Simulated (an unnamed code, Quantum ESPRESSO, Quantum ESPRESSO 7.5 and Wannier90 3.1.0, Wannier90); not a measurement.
## zigzag Al chain, bond 2.40 Å, width 1.2 Å: Wannier functions and conductance

Aim: a Wannier model and the conductance steps that follow from it, for this wire: zigzag Al chain, bond 2.40 Å, width 1.2 Å.

Program: Quantum ESPRESSO 7.5 and Wannier90 3.1.0. Level of theory: plane-wave DFT, PBE, PseudoDojo norm-conserving pseudopotentials (cross-check by the unnamed code with PAW datasets). Results are calculated unless marked as measured.

## Step 1: The structure

The cell holds 2 atoms: 2 Al. Its edges and angles: a = 9.000 Å, b = 8.000 Å, c = 4.157 Å, α = 90.0°, β = 90.0°, γ = 90.0°. Vacuum lies along a and b. The structure's axis is c.

## Step 2: Self-consistent run

File scf.in:

```
&control
  prefix = 'scf'
  outdir = './out'
  pseudo_dir = './pseudo'
  calculation = 'scf'
  tprnfor = .true.
/
&system
  ibrav = 0
  nat = 2
  ntyp = 1
  ecutwfc = 32
  ecutrho = 128
  occupations = 'smearing'
  smearing = 'mv'
  degauss = 0.005
/
&electrons
  conv_thr = 1e-07
  mixing_beta = 0.4
  electron_maxstep = 120
  mixing_mode = 'local-TF'
/
ATOMIC_SPECIES
  Al  26.9815  Al.dojo-sr-pbe-0.4.1-standard.upf
CELL_PARAMETERS angstrom
  9.00000000000000 0.00000000000000 0.00000000000000
  0.00000000000000 8.00000000000000 0.00000000000000
  0.00000000000000 0.00000000000000 4.15692193816531
ATOMIC_POSITIONS crystal
  Al  -0.066666666700 0.000000000000 0.000000000000
  Al  0.066666666700 0.000000000000 0.500000000000
K_POINTS automatic
  1 1 16 0 0 0
```

Launch:

```console
$ OMP_NUM_THREADS=1 mpirun -n 2 pw.x -nk 1 -in scf.in > scf.out
```

What it wrote:

```text
Program PWSCF v.7.5 starts
[citation notice left out]

     Parallel version (MPI & OpenMP), running on       2 processor cores
     Number of MPI processes:                 2
     Threads/MPI process:                     1

     MPI processes distributed on     1 nodes
[...]
Current dimensions of program PWSCF are:
     Max number of different atomic species (ntypx) = 10
     Max number of k-points (npk) =  40000
     Max angular momentum in pseudopotentials (lmaxx) =  4
     Message from routine setup:
     using ibrav=0 with symmetry is DISCOURAGED, use correct ibrav instead

     R & G space division:  proc/nbgrp/npool/nimage =       2
     Subspace diagonalization in iterative solution of the eigenvalue problem:
     a serial algorithm will be used

     Parallelization info
     --------------------
     sticks:   dense  smooth     PW     G-vecs:    dense   smooth      PW
     Min        1309    1309    374                24703    24703    3815
     Max        1310    1310    375                24704    24704    3816
     Sum        2619    2619    749                49407    49407    7631

     Using Slab Decomposition

     bravais-lattice index     =            0
     lattice parameter (alat)  =      17.0075  a.u.
     unit-cell volume          =    2019.7656 (a.u.)^3
     number of atoms/cell      =            2
     number of atomic types    =            1
     number of electrons       =         6.00
     number of Kohn-Sham states=            7
     kinetic-energy cutoff     =      32.0000  Ry
     charge density cutoff     =     128.0000  Ry
     scf convergence threshold =      1.0E-07
     mixing beta               =       0.4000
     number of iterations used =            8  local-TF  mixing
     Exchange-correlation= PBE
                           (   1   4   3   4   0   0   0)

     celldm(1)=  17.007535  celldm(2)=   0.000000  celldm(3)=   0.000000
     celldm(4)=   0.000000  celldm(5)=   0.000000  celldm(6)=   0.000000

     crystal axes: (cart. coord. in units of alat)
               a(1) = (   1.000000   0.000000   0.000000 )
               a(2) = (   0.000000   0.888889   0.000000 )
               a(3) = (   0.000000   0.000000   0.461880 )

     reciprocal axes: (cart. coord. in units 2 pi/alat)
               b(1) = (  1.000000  0.000000  0.000000 )
               b(2) = (  0.000000  1.125000  0.000000 )
               b(3) = (  0.000000  0.000000  2.165064 )

     PseudoPot. # 1 for Al read from file:
     ./pseudo/Al.dojo-sr-pbe-0.4.1-standard.upf
     Pseudo is Norm-conserving + core correction, Zval =  3.0
     Generated using ONCVPSP code by D. R. Hamann
     Using radial grid of 1876 points,  6 beta functions with:
                l(1) =   0
                l(2) =   0
                l(3) =   1
                l(4) =   1
                l(5) =   2
                l(6) =   2

     atomic species   valence    mass     pseudopotential
     Al                3.00    26.98150     Al( 1.00)

      8 Sym. Ops., with inversion, found ( 4 have fractional translation)

   Cartesian axes

     site n.     atom                  positions (alat units)
         1        Al     tau(   1) = (  -0.0666667   0.0000000   0.0000000  )
         2        Al     tau(   2) = (   0.0666667   0.0000000   0.2309401  )

     number of k points=     9  Marzari-Vanderbilt smearing, width (Ry)=  0.0050
                       cart. coord. in units 2pi/alat
        k(    1) = (   0.0000000   0.0000000   0.0000000), wk =   0.1250000
        k(    2) = (   0.0000000   0.0000000   0.1353165), wk =   0.2500000
        k(    3) = (   0.0000000   0.0000000   0.2706329), wk =   0.2500000
        k(    4) = (   0.0000000   0.0000000   0.4059494), wk =   0.2500000
        k(    5) = (   0.0000000   0.0000000   0.5412659), wk =   0.2500000
        k(    6) = (   0.0000000   0.0000000   0.6765823), wk =   0.2500000
        k(    7) = (   0.0000000   0.0000000   0.8118988), wk =   0.2500000
        k(    8) = (   0.0000000   0.0000000   0.9472153), wk =   0.2500000
        k(    9) = (   0.0000000   0.0000000  -1.0825318), wk =   0.1250000

     Dense  grid:    49407 G-vectors     FFT dimensions: (  64,  60,  30)

     Estimated max dynamical RAM per process >      30.75 MB

     Estimated total dynamical RAM >      61.49 MB

     Initial potential from superposition of free atoms

     starting charge       5.9951, renormalised to       6.0000

     negative rho (up, down):  1.343E-06 0.000E+00
     Starting wfcs are    8 randomized atomic wfcs

     total cpu time spent up to now is        0.2 secs

     per-process dynamical memory:    18.5 Mb

     Self-consistent Calculation

     iteration #  1     ecut=    32.00 Ry     beta= 0.40
     Davidson diagonalization with overlap
     ethr =  1.00E-02,  avg # of iterations =  3.0

     total cpu time spent up to now is        0.6 secs

     total energy              =      -8.99557426 Ry
     estimated scf accuracy    <       0.09751323 Ry

     iteration #  2     ecut=    32.00 Ry     beta= 0.40
[...]
total energy              =      -8.97024239 Ry
     estimated scf accuracy    <       0.05685020 Ry

     iteration #  3     ecut=    32.00 Ry     beta= 0.40
[...]
total energy              =      -8.98230994 Ry
     estimated scf accuracy    <       0.00697074 Ry

     iteration #  4     ecut=    32.00 Ry     beta= 0.40
[...]
total energy              =      -8.98313104 Ry
     estimated scf accuracy    <       0.00218544 Ry

     iteration #  5     ecut=    32.00 Ry     beta= 0.40
[...]
total energy              =      -8.98145469 Ry
     estimated scf accuracy    <       0.00455184 Ry

     iteration #  6     ecut=    32.00 Ry     beta= 0.40
[...]
total energy              =      -8.98226253 Ry
     estimated scf accuracy    <       0.00010781 Ry

     iteration #  7     ecut=    32.00 Ry     beta= 0.40
[...]
negative rho (up, down):  6.711E-08 0.000E+00

[...]
total energy              =      -8.98232733 Ry
     estimated scf accuracy    <       0.00002917 Ry

     iteration #  8     ecut=    32.00 Ry     beta= 0.40
[...]
total energy              =      -8.98233856 Ry
     estimated scf accuracy    <       0.00001178 Ry

     iteration #  9     ecut=    32.00 Ry     beta= 0.40
[...]
total energy              =      -8.98234076 Ry
     estimated scf accuracy    <       0.00000072 Ry

     iteration # 10     ecut=    32.00 Ry     beta= 0.40
[...]
negative rho (up, down):  1.930E-07 0.000E+00

[...]
total energy              =      -8.98234081 Ry
     estimated scf accuracy    <       0.00000046 Ry

     iteration # 11     ecut=    32.00 Ry     beta= 0.40
[...]
negative rho (up, down):  1.243E-08 0.000E+00

[...]
total energy              =      -8.98234078 Ry
     estimated scf accuracy    <       0.00000012 Ry

     iteration # 12     ecut=    32.00 Ry     beta= 0.40
[...]
End of self-consistent calculation

          k = 0.0000 0.0000 0.0000 (  6155 PWs)   bands (ev):

    -9.2937  -4.1866  -3.2156  -2.4502  -0.8191   0.5717   0.9158

          k = 0.0000 0.0000 0.1353 (  6149 PWs)   bands (ev):

    -9.2614  -4.1774  -3.1845  -2.6817  -0.8036   0.8689   0.9241

          k = 0.0000 0.0000 0.2706 (  6170 PWs)   bands (ev):

    -9.1644  -4.1872  -3.1582  -3.0914  -0.7647   0.8814   0.9334

          k = 0.0000 0.0000 0.4059 (  6180 PWs)   bands (ev):

    -9.0031  -4.4067  -3.4715  -2.9365  -0.7316   0.8853   0.9788

          k = 0.0000 0.0000 0.5413 (  6196 PWs)   bands (ev):

    -8.7780  -4.9377  -3.4275  -2.7203  -0.7693   0.6709   0.9949

          k = 0.0000 0.0000 0.6766 (  6206 PWs)   bands (ev):

    -8.4900  -5.5576  -3.2138  -2.4435  -0.9611   0.2564   0.9839

[...]
the Fermi energy is    -2.8934 ev

!    total energy              =      -8.98234079 Ry
     estimated scf accuracy    <          1.1E-09 Ry
     smearing contrib. (-TS)   =      -0.00019130 Ry
     internal energy E=F+TS    =      -8.98214949 Ry

     The total energy is F=E-TS. E is the sum of the following terms:
     one-electron contribution =      -8.75655612 Ry
     hartree contribution      =       5.00414236 Ry
     xc contribution           =      -3.90792957 Ry
     ewald contribution        =      -1.32180616 Ry

     convergence has been achieved in  12 iterations

     Forces acting on atoms (cartesian axes, Ry/au):

     atom    1 type  1   force =    -0.03650278    0.00000000    0.00000000
     atom    2 type  1   force =     0.03650278    0.00000000    0.00000000

     Total force =     0.051623     Total SCF correction =     0.000011

[...]
=------------------------------------------------------------------------------=
   JOB DONE.
=------------------------------------------------------------------------------=
```

Elapsed: 4.5 s, on 2 MPI ranks of Arm Neoverse V2, shared host; peak memory 0.15 GiB; 8.8 s of CPU time.

Numbers from this step:

* free energy: -122.2110 eV
* Fermi energy: -2.893 eV

The run needed 12 iterations to bring the estimated error under 1e-07 Ry; the largest force on any atom, held or free, is 0.94 eV/Å.

## Step 3: Full uniform mesh without symmetry

Wannier90 needs the states on a whole uniform mesh, listed point by point, without symmetry.

nscf.in is the input of step 2 with these lines changed:

```diff
@@ -1,7 +1,6 @@
 &control
-  prefix = 'scf'
+  prefix = 'nscf'
   outdir = './out'
   pseudo_dir = './pseudo'
-  calculation = 'scf'
-  tprnfor = .true.
+  calculation = 'nscf'
 /
@@ -16,5 +15,8 @@
   degauss = 0.005
+  nosym = .true.
+  noinv = .true.
+  nbnd = 17
 /
 &electrons
-  conv_thr = 1e-07
+  conv_thr = 1e-09
   mixing_beta = 0.4
@@ -22,2 +24,3 @@
   mixing_mode = 'local-TF'
+  diago_full_acc = .true.
 /
@@ -32,3 +35,11 @@
   Al  0.066666666700 0.000000000000 0.500000000000
-K_POINTS automatic
-  1 1 16 0 0 0
+K_POINTS crystal
+8
+  0.0000000000 0.0000000000 0.0000000000 0.125
+  0.0000000000 0.0000000000 0.1250000000 0.125
+  0.0000000000 0.0000000000 0.2500000000 0.125
+  0.0000000000 0.0000000000 0.3750000000 0.125
+  0.0000000000 0.0000000000 0.5000000000 0.125
+  0.0000000000 0.0000000000 0.6250000000 0.125
+  0.0000000000 0.0000000000 0.7500000000 0.125
+  0.0000000000 0.0000000000 0.8750000000 0.125
```

Launch:

```console
$ cp -r out/scf.save out/nscf.save
$ cp out/scf.xml out/nscf.xml
$ OMP_NUM_THREADS=1 mpirun -n 2 pw.x -nk 1 -in nscf.in > nscf.out
```

What it wrote:

```text
[banner, memory and clock lines left out]
Program PWSCF v.7.5 starts
[citation notice left out]

[...]
bravais-lattice index     =            0
     lattice parameter (alat)  =      17.0075  a.u.
     unit-cell volume          =    2019.7656 (a.u.)^3
     number of atoms/cell      =            2
     number of atomic types    =            1
     number of electrons       =         6.00
     number of Kohn-Sham states=           17
     kinetic-energy cutoff     =      32.0000  Ry
     charge density cutoff     =     128.0000  Ry
     Exchange-correlation= PBE
                           (   1   4   3   4   0   0   0)

[...]
PseudoPot. # 1 for Al read from file:
     ./pseudo/Al.dojo-sr-pbe-0.4.1-standard.upf
     Pseudo is Norm-conserving + core correction, Zval =  3.0
     Generated using ONCVPSP code by D. R. Hamann
     Using radial grid of 1876 points,  6 beta functions with:
                l(1) =   0
                l(2) =   0
                l(3) =   1
                l(4) =   1
                l(5) =   2
                l(6) =   2

     atomic species   valence    mass     pseudopotential
     Al                3.00    26.98150     Al( 1.00)

     No symmetry found

[...]
number of k points=     8  Marzari-Vanderbilt smearing, width (Ry)=  0.0050
[...]
Dense  grid:    49407 G-vectors     FFT dimensions: (  64,  60,  30)

     The potential is recalculated from file :
     ./out/nscf.save/charge-density

     Starting wfcs are    8 randomized atomic wfcs +    9 random wfcs

     Band Structure Calculation
     Davidson diagonalization with overlap
     c_bands:  1 eigenvalues not converged

     ethr =  1.67E-11,  avg # of iterations = 89.2

     End of band structure calculation

          k = 0.0000 0.0000 0.0000 (  6155 PWs)   bands (ev):

    -9.2940  -4.1867  -3.2157  -2.4505  -0.8192   0.5715   0.7754   0.9159
     2.1150   2.5569   2.8446   3.7270   3.9959   4.3609   4.9858   5.0103
     5.4746

          k = 0.0000 0.0000 0.2706 (  6170 PWs)   bands (ev):

    -9.1646  -4.1873  -3.1585  -3.0915  -0.7648   0.8810   0.9333   1.5750
     1.9200   2.6902   2.9787   3.2085   3.4436   4.3237   4.4786   5.6977
     5.7931

[...]
the Fermi energy is    -2.9070 ev
     (compare with:    -2.8934 eV, computed in scf)

[...]
```

It took 8.5 s on 2 MPI ranks; peak memory 0.11 GiB; 17 s of CPU time.

Numbers from this step:

- Fermi energy: -2.907 eV

The program's own clock; routines nest. Time by routine:

```
     routine  wall time (s)  calls
       PWSCF           7.97      1
   electrons           7.86      1
     c_bands           7.86      1
     cegterg           7.68     39
       h_psi           6.04    761
    vloc_psi           5.31    761
        fftw            4.8  12350
h_psi:calbec           0.35    761
  add_vuspsi           0.35    761
      calbec           0.34    761
     cdiaghg            0.2    722
    init_run           0.07      1
       g_psi           0.07    714
      hinit0           0.04      1
```

(Part 1 of 5 ends here.)

[Logs are printed without paths, hosts, clocks, repeated set-up lines and the standing remarks that a program may print on its own settings, such as how far it seeks lower states.]

[Hosts, paths, dates, database ids (printed as entryN), source tags and the programs' standing remarks are cut or masked in the printed files.]

[Maps of the electrostatic potential energy from the unnamed code leave out the sawtooth potential of an applied field or a dipole correction, so their vacuum need not be flat; planar profiles and work functions include it.]
